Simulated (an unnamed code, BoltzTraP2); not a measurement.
# Strain and the band edges of LuGaP2 (invented, CuAu-ordered zincblende type)

Aim: how do the band edges of LuGaP2 (invented, CuAu-ordered zincblende type) move and split under small strains? The cell was relaxed beforehand at this level; its volume lies 15.1 % under that of the starting entry.

Program: the unnamed code. Level of theory: DFT PBEsol, scalar-relativistic, plane waves, PAW. Results are calculated unless marked as measured.

### 1. The structure

It takes space group P-4m2 (No. 115, tetragonal). The conventional cell has a = 4.014 Å, b = 4.014 Å, c = 6.004 Å, α = 90.00°, β = 90.00°, γ = 90.00°. Ga has 4 P at 2.40 Å nearest. Lu has 4 P at 2.62 Å nearest. P has 2 Ga at 2.40 Å and 2 Lu at 2.62 Å nearest. Farther neighbours are not listed.

### 2. Tighter thresholds

The runs that follow take small differences, which need a base closer to rest than an ordinary relaxation gives.

The input, input.yaml:

```yaml
crystal:
  lattice:
    - [4.0135744459, 0.0, 0.0]
    - [0.0, 4.0135744459, 0.0]
    - [0.0, 0.0, 6.0042149876]
  atoms:
    - { symbol: Ga, position: [0.0, 0.0, 0.0] }
    - { symbol: Lu, position: [0.5, 0.5, 0.5] }
    - { symbol: P, position: [0.0, 0.5, 0.2198174748] }
    - { symbol: P, position: [0.5, 0.0, 0.7801825252] }
kpoints:
  mp_grid: { grid: [10, 10, 6] }
hamiltonian:
  xc: pbesol
scf:
  occupations: { method: gaussian, width: 0.01 }
output:
  forces: true
  stress: true
  eigenvalues: true
  write_density: true
  write_potential: true
  elf: true
  volumetric_format: npy
relax:
  adjacent_minimum: "off"
  f_tol: 0.001
  max_steps: 60
  cell: { stress_tol: 0.01 }
```

Run with:

```sh
$ dft run input.yaml --threads 2 --pin off --max-ram 5120MiB --backend cpu --events-out ev --progress --plain --runs-dir out
```

Numbers of over 12 decimals in the logs are rounded to 6 here.

Log:

```text
Engine: dft, x86_64-unknown-linux-gnu
Pseudopotentials: kind: paw
Pseudopotential: Ga, paw, valence charge 13, recommended cutoff 420 eV (normal), Ga.paw
Pseudopotential: Lu, paw, valence charge 25, recommended cutoff 420 eV (normal), Lu.paw
Pseudopotential: P, paw, valence charge 5, recommended cutoff 420 eV (normal), P.paw
Functional definition: PBEsol
  exchange = pbesol_x
[...]
F+E_penalty+E_count = -19836.94720333 eV   max|allowed force component| = 4.369e-5 eV/Å   (the final SCF, on the basis selected at the relaxed cell)
  cell:  # Å, volume = 96.7216 Å³
    - [4.013553, 0.0, 0]
    - [0.0, 4.013553, 0.0]
    - [0, 0.0, 6.004345]
  atoms:
    - { symbol: Ga, position: [0, 0.0, 0] }
    - { symbol: Lu, position: [0.500000, 0.500000, 0.500000] }
    - { symbol: P, position: [0, 0.500000, 0.219795] }
    - { symbol: P, position: [0.500000, 0.0, 0.780205] }
[key lines of the parts left out:]
SCF converged after 6 iterations
Free energy (F): -19836.947203 eV
Fermi energy:    7.628937 eV
P = ⅓ Tr σ = -0.0005 GPa (-0.005 kbar)
```

Elapsed: 17 s, on 2 threads of AMD EPYC 9R45, shared host; peak memory 0.57 GiB; 33 s of CPU time.

Little changed from the start: no atom moved by 0.005 Å and no cell edge by 0.1 %.

This step gave:

* free energy: -19836.9472 eV
* pressure: -5.31e-4 GPa
* energy per atom: -4959.2368 eV
* volume per atom: 24.18 Å³
* VBM k: 0, 0, -0.5
* CBM k: -0.5, -0.5, 0
* gap on the ground-state mesh: 0.2274 eV
* direct gap on the ground-state mesh: 0.6210 eV

### 3. Effective masses

The curvature is taken from levels at small steps around each extremum, in 13 directions and at two step lengths.

The input, input.yaml:

```yaml
crystal:
  lattice:
    - [4.0135531213, 0.0, 0.0]
    - [0.0, 4.0135531213, 0.0]
    - [0.0, 0.0, 6.0043446833]
  atoms:
    - { symbol: Ga, position: [0.0, 0.0, 0.0] }
    - { symbol: Lu, position: [0.5, 0.5, 0.5] }
    - { symbol: P, position: [0.0, 0.5, 0.2197950961] }
    - { symbol: P, position: [0.5, 0.0, 0.7802049039] }
kpoints:
  mp_grid: { grid: [10, 10, 6] }
hamiltonian:
  xc: pbesol
scf:
  occupations: { method: gaussian, width: 0.01 }
  n_extra_bands: 10
output:
  eigenvalues: true
  eigenstates:
    kpoints:
      - [-0.5, -0.5, 0.0]
      - [-0.494889785, -0.5, 0.0]
      - [-0.5, -0.494889785, 0.0]
      - [-0.5, -0.5, 0.007644969]
      - [-0.496386533, -0.496386533, 0.0]
      - [-0.496386533, -0.503613467, 0.0]
      - [-0.496386533, -0.5, 0.005405809]
      - [-0.496386533, -0.5, -0.005405809]
      [... 204 more points cut here ...]
checkpoint:
  read: start.run
  write: ck
  compress: false
  write_wavefunctions: false
  write_every: 100000
```

Log:

```text
Warning: checkpoint.read: basis.xc_grid differs: saved 2, current 1 (points along each axis for each point of the dense box; where the key is left out runs that use forces, runs that use the stress, dielectric runs by a finite field, finite-displacement phonons, runs of phonons.displacement_patterns under a GGA or a meta-GGA, phonons by method: dfpt, dielectric runs by the response, runs on support functions, runs on [...]
[...]
--- Band table (eV; the first three rows and the last of 84) ---
  k-point 0: bands = [... 20 lower, 5.8798, 6.5053, 6.8827, 6.8827, 7.9956, 8.8153, 10.9116, 11.7285, ... 6 higher]
  k-point 1: bands = [... 20 lower, 5.7703, 6.2133, 7.0590, 7.0590, 8.2615, 8.9734, 11.1070, 11.7361, ... 6 higher]
  k-point 2: bands = [... 20 lower, 5.6092, 5.6602, 7.3677, 7.3677, 8.9265, 9.3835, 10.8402, 11.3122, ... 6 higher]
  k-point 83: bands = [... 20 lower, 5.4800, 5.5909, 5.5909, 5.7977, 9.5802, 9.5802, 10.2546, 11.8550, ... 6 higher]
[key lines of the parts left out:]
SCF converged after 3 iterations
Free energy (F): -19836.947203 eV
Fermi energy:    7.628937 eV
```

The job ended after 12 s (2 threads; peak memory 0.66 GiB; 23 s of CPU time).

This step gave:

```
gap                             : 0.2274 eV
least direct gap at the extrema : 0.621 eV
```

Principal masses from central differences at 0.008 and 0.03 1/Å; none where several bands meet, where no mass tensor could be fitted or where the gap at the point is too small for a parabola. Band extrema:

| band | point | k1 | k2 | k3 | valleys in the zone | degeneracy | E - E_VBM (eV) | direct gap there (eV) | m1 (m_e) | m2 (m_e) | m3 (m_e) | DOS mass of one valley (m_e) | conductivity mass (m_e) | non-parabolicity (1/eV) |
| --- | --- | --- | --- | --- | --- | --- | --- | --- | --- | --- | --- | --- | --- | --- |
| conduction | M | -0.5 | -0.5 | 0 | 1 | 1 | 0.2274 | 0.621 | 0.197 | 0.651 | 0.651 | 0.437 | 0.368 | - |
| conduction | Γ | 0 | 0 | 0 | 1 | 1 | 0.4806 | 1.113 | 0.152 | 0.152 | 0.397 | 0.21 | 0.192 | - |
| valence | Z | 0 | 0 | -0.5 | 1 | 2 | 0 | 2.095 | - | - | - | - | - | - |
| valence | M | -0.5 | -0.5 | 0 | 1 | 1 | -0.3936 | 0.621 | 0.441 | 8.72 | 8.72 | 3.22 | 1.2 | - |

The refined gap is 0.227 eV, within a few meV of the value on the ground-state mesh. Spin–orbit coupling is left out, and with these heavy atoms it can move the edges and change the masses.

### 4. Strained cell: uniform, +0.5 %

Uniform scaling of the cell gives the volume potentials and the stiffness against it.

The cell differs from the one that the last finished run ended in (a 4.014 → 4.034 Å, b 4.014 → 4.034 Å, c 6.004 → 6.034 Å).

The input, input.yaml:

```yaml
crystal:
  lattice:
    - [4.0336208869, 0.0, 0.0]
    - [0.0, 4.0336208869, 0.0]
    - [0.0, 0.0, 6.0343664067]
  atoms:
    - { symbol: Ga, position: [0.0, 0.0, 0.0] }
    - { symbol: Lu, position: [0.5, 0.5, 0.5] }
    - { symbol: P, position: [0.0, 0.5, 0.2197950961] }
    - { symbol: P, position: [0.5, 0.0, 0.7802049039] }
kpoints:
  mp_grid: { grid: [8, 8, 6] }
hamiltonian:
  xc: pbesol
scf:
  occupations: { method: gaussian, width: 0.01 }
  n_extra_bands: 8
output:
  forces: true
  stress: true
  eigenvalues: true
  eigenstates: { kpoints: [[0.5, 0.5, 0.0], [0.0, 0.0, 0.0], [0.0, 0.0, 0.5]] }
  write_potential: true
  volumetric_format: npy
relax:
  adjacent_minimum: "off"
  f_tol: 0.002
  max_steps: 30
```

Log:

```text
[...]
k-point 59: bands = [... 20 lower, 5.3162, 5.4412, 5.4412, 5.6535, 9.4119, 9.4119, 10.0751, 11.6112, ... 4 higher]
--- Relaxed structure (3 steps of the walk, 3 accepted, 0 SCFs on fresh bases) ---
  F+E_penalty+E_count = -19836.94145199 eV   max|allowed force component| = 9.063e-6 eV/Å
  atoms:
    - { symbol: Ga, position: [0, 0.0, 0.0] }
    - { symbol: Lu, position: [0.5, 0.5, 0.500000] }
    - { symbol: P, position: [0, 0.5, 0.220179] }
    - { symbol: P, position: [0.5, 0.0, 0.779821] }
[key lines of the parts left out:]
SCF converged after 5 iterations
Free energy (F): -19836.941452 eV
Fermi energy:    7.457089 eV
P = ⅓ Tr σ = -1.0016 GPa (-10.016 kbar)
```

Elapsed: 11 s, on 2 threads; peak memory 0.54 GiB; 22 s of CPU time.

Hardly anything moved in the relaxation; the energy changed by under 0.2 meV an atom.

From the run's Fermi level; bands 1 to 24 are filled. Levels at the listed points:

| k1 | k2 | k3 | band 22 (eV) | band 23 (eV) | band 24 (eV) | band 25 (eV) | band 26 (eV) | band 27 (eV) |
| --- | --- | --- | --- | --- | --- | --- | --- | --- |
| 0.5 | 0.5 | 0 | -2.031 | -2.031 | -0.5196 | 0.1273 | 1.696 | 1.696 |
| 0 | 0 | 0 | -1.112 | -0.7412 | -0.7412 | 0.3387 | 1.206 | 3.227 |
| 0 | 0 | 0.5 | -2.049 | -0.1276 | -0.1276 | 1.926 | 2.182 | 2.654 |

The pressure is -1.00 GPa.

### 5. Strained cell: uniform, -0.5 %

The same strain reversed: the difference of the two runs gives the linear term.

The cell differs from the one that the last finished run ended in (a 4.034 → 3.993 Å, b 4.034 → 3.993 Å, c 6.034 → 5.974 Å).

input.yaml, as its differences from that of step 4:

```diff
@@ -2,5 +2,5 @@
   lattice:
-    - [4.0336208869, 0.0, 0.0]
-    - [0.0, 4.0336208869, 0.0]
-    - [0.0, 0.0, 6.0343664067]
+    - [3.9934853557, 0.0, 0.0]
+    - [0.0, 3.9934853557, 0.0]
+    - [0.0, 0.0, 5.9743229599]
   atoms:
```

Log:

```text
[...]
Crystal: 4 atoms, lattice volume = 95.278 Å³
Basis set: ecut = 420 eV, 1843 PW (Γ), exchange–correlation on 54×54×80 points (8 copies of the dense FFT grid, shifted against one another)
Bands: 32, of which v1, the nominal top of the filled ones, is band 24 counted from 1 (23 counted from 0)
Symmetry: 8 space group operations
[...]
k-point 59: bands = [... 20 lower, 5.6473, 5.7443, 5.7443, 5.9453, 9.7517, 9.7517, 10.4376, 12.1022, ... 4 higher]
--- Relaxed structure (3 steps of the walk, 3 accepted, 0 SCFs on fresh bases) ---
  F+E_penalty+E_count = -19836.94130804 eV   max|allowed force component| = 2.204e-5 eV/Å
  atoms:
    - { symbol: Ga, position: [0, 0, 0] }
    - { symbol: Lu, position: [0.5, 0.5, 0.500000] }
    - { symbol: P, position: [0, 0.5, 0.219432] }
    - { symbol: P, position: [0.5, 0, 0.780568] }
[key lines of the parts left out:]
SCF converged after 5 iterations
Free energy (F): -19836.941308 eV
Fermi energy:    7.804301 eV
P = ⅓ Tr σ = 1.0728 GPa (10.728 kbar)
```

The job ended after 9.5 s (2 threads; peak memory 0.53 GiB).

No atom moved by 0.005 Å in the relaxation.

From the run's Fermi level; bands 1 to 24 are filled. Levels at the listed points:

| k1 | k2 | k3 | band 22 (eV) | band 23 (eV) | band 24 (eV) | band 25 (eV) | band 26 (eV) | band 27 (eV) |
| --- | --- | --- | --- | --- | --- | --- | --- | --- |
| 0.5 | 0.5 | 0 | -2.092 | -2.092 | -0.4944 | 0.0986 | 1.702 | 1.702 |
| 0 | 0 | 0 | -1.136 | -0.751 | -0.751 | 0.3935 | 1.167 | 3.34 |
| 0 | 0 | 0.5 | -2.12 | -0.099 | -0.099 | 2.036 | 2.162 | 2.683 |

The pressure is 1.07 GPa.

### 6. Strained cell: along x, +0.5 %

A stretch along x gives the potentials and stresses for that axis.

The cell differs from the one that the last finished run ended in (a 3.993 → 4.034 Å, b 3.993 → 4.014 Å, c 5.974 → 6.004 Å).

input.yaml, as its differences from that of step 5:

```diff
@@ -2,5 +2,5 @@
   lattice:
-    - [3.9934853557, 0.0, 0.0]
-    - [0.0, 3.9934853557, 0.0]
-    - [0.0, 0.0, 5.9743229599]
+    - [4.0336208869, 0.0, 0.0]
+    - [0.0, 4.0135531213, 0.0]
+    - [0.0, 0.0, 6.0043446833]
   atoms:
```

Log:

```text
[...]
Crystal: 4 atoms, lattice volume = 97.205 Å³
Basis set: ecut = 420 eV, 1893 PW (Γ), exchange–correlation on 54×54×90 points (8 copies of the dense FFT grid, shifted against one another)
Bands: 32, of which v1, the nominal top of the filled ones, is band 24 counted from 1 (23 counted from 0)
Symmetry: 4 space group operations
[...]
--- Relaxed structure (5 steps of the walk, 5 accepted, 0 SCFs on fresh bases) ---
  F+E_penalty+E_count = -19836.94527902 eV   max|allowed force component| = 2.527e-4 eV/Å
  atoms:
    - { symbol: Ga, position: [0, 0.0, -0.0002086] }
    - { symbol: Lu, position: [0.5, 0.5, 0.499568] }
    - { symbol: P, position: [1.1247431896436164e-19, 0.5, 0.220249] }
    - { symbol: P, position: [0.5, 0.0, 0.780391] }
[key lines of the parts left out:]
SCF converged after 2 iterations
Free energy (F): -19836.945279 eV
Fermi energy:    7.580863 eV
P = ⅓ Tr σ = -0.3216 GPa (-3.216 kbar)
```

Wall time 24 s (2 threads); peak memory 0.62 GiB; 47 s of CPU time.

Hardly anything moved in the relaxation; the energy changed by under 0.2 meV an atom.

From the run's Fermi level; bands 1 to 24 are filled. Levels at the listed points:

| k1 | k2 | k3 | band 22 (eV) | band 23 (eV) | band 24 (eV) | band 25 (eV) | band 26 (eV) | band 27 (eV) |
| --- | --- | --- | --- | --- | --- | --- | --- | --- |
| 0.5 | 0.5 | 0 | -2.057 | -2.056 | -0.5181 | 0.1174 | 1.685 | 1.689 |
| 0 | 0 | 0 | -1.125 | -0.7756 | -0.74 | 0.3447 | 1.177 | 3.251 |
| 0 | 0 | 0.5 | -2.068 | -0.15 | -0.1174 | 1.949 | 2.165 | 2.657 |

### 7. Strained cell: along x, -0.5 %

The same strain reversed: the difference of the two runs gives the linear term.

The cell differs from the one that the last finished run ended in (a 4.034 → 3.993 Å).

input.yaml, as its differences from that of step 6:

```diff
@@ -2,3 +2,3 @@
   lattice:
-    - [4.0336208869, 0.0, 0.0]
+    - [3.9934853557, 0.0, 0.0]
     - [0.0, 4.0135531213, 0.0]
```

Log:

```text
[...]
Crystal: 4 atoms, lattice volume = 96.238 Å³
Basis set: ecut = 420 eV, 1853 PW (Γ), exchange–correlation on 54×54×90 points (8 copies of the dense FFT grid, shifted against one another)
Bands: 32, of which v1, the nominal top of the filled ones, is band 24 counted from 1 (23 counted from 0)
Symmetry: 4 space group operations
[...]
k-point 99: bands = [... 20 lower, 5.5337, 5.6356, 5.6450, 5.8494, 9.6222, 9.6393, 10.2978, 11.9219, ... 4 higher]
--- Relaxed structure (5 steps of the walk, 5 accepted, 0 SCFs on fresh bases) ---
  F+E_penalty+E_count = -19836.94524393 eV   max|allowed force component| = 2.090e-4 eV/Å
  atoms:
    - { symbol: Ga, position: [0.0, 0.0, 0.000229709] }
    - { symbol: Lu, position: [0.5, 0.5, 0.500431] }
    - { symbol: P, position: [0.0, 0.5, 0.219340] }
    - { symbol: P, position: [0.5, 0.0, 0.779999] }
[key lines of the parts left out:]
SCF converged after 2 iterations
Free energy (F): -19836.945244 eV
Fermi energy:    7.694449 eV
P = ⅓ Tr σ = 0.3307 GPa (3.307 kbar)
```

Run time: 23 s. Hardware: 2 threads; peak memory 0.62 GiB; 45 s of CPU time.

No atom moved by 0.005 Å in the relaxation.

From the run's Fermi level; bands 1 to 24 are filled. Levels at the listed points:

| k1 | k2 | k3 | band 22 (eV) | band 23 (eV) | band 24 (eV) | band 25 (eV) | band 26 (eV) | band 27 (eV) |
| --- | --- | --- | --- | --- | --- | --- | --- | --- |
| 0.5 | 0.5 | 0 | -2.083 | -2.082 | -0.5133 | 0.0927 | 1.692 | 1.696 |
| 0 | 0 | 0 | -1.14 | -0.7689 | -0.7321 | 0.3705 | 1.18 | 3.298 |
| 0 | 0 | 0.5 | -2.07 | -0.1266 | -0.0927 | 1.991 | 2.166 | 2.663 |

### 8. Strained cell: along z, +0.5 %

A stretch along z gives the potentials and stresses for that axis.

The cell differs from the one that the last finished run ended in (a 3.993 → 4.014 Å, c 6.004 → 6.034 Å).

input.yaml, as its differences from that of step 7:

```diff
@@ -2,5 +2,5 @@
   lattice:
-    - [3.9934853557, 0.0, 0.0]
+    - [4.0135531213, 0.0, 0.0]
     - [0.0, 4.0135531213, 0.0]
-    - [0.0, 0.0, 6.0043446833]
+    - [0.0, 0.0, 6.0343664067]
   atoms:
```

Log:

```text
[...]
Crystal: 4 atoms, lattice volume = 97.205 Å³
Basis set: ecut = 420 eV, 1877 PW (Γ), exchange–correlation on 54×54×90 points (8 copies of the dense FFT grid, shifted against one another)
Bands: 32, of which v1, the nominal top of the filled ones, is band 24 counted from 1 (23 counted from 0)
Symmetry: 8 space group operations
[...]
k-point 59: bands = [... 20 lower, 5.4219, 5.5378, 5.5378, 5.7547, 9.5114, 9.5114, 10.1600, 11.7438, ... 4 higher]
--- Relaxed structure (3 steps of the walk, 3 accepted, 0 SCFs on fresh bases) ---
  F+E_penalty+E_count = -19836.94516360 eV   max|allowed force component| = 5.516e-6 eV/Å
  atoms:
    - { symbol: Ga, position: [0, 0.0, 0.0] }
    - { symbol: Lu, position: [0.5, 0.5, 0.500000] }
    - { symbol: P, position: [0, 0.5, 0.219908] }
    - { symbol: P, position: [0.5, 0.0, 0.780092] }
[key lines of the parts left out:]
SCF converged after 4 iterations
Free energy (F): -19836.945164 eV
Fermi energy:    7.569285 eV
P = ⅓ Tr σ = -0.3796 GPa (-3.796 kbar)
```

Wall time 11 s (2 threads); peak memory 0.53 GiB.

(Part 1 of 2 ends here.)

[Launcher and loader lines and one remark on files are left out of these logs.]

[Logs are printed without paths, hosts, clocks, repeated set-up lines and the standing remarks that a program may print on its own settings, such as how far it seeks lower states.]

[Hosts, paths, dates, database ids (printed as entryN), source tags and the programs' standing remarks are cut or masked in the printed files.]
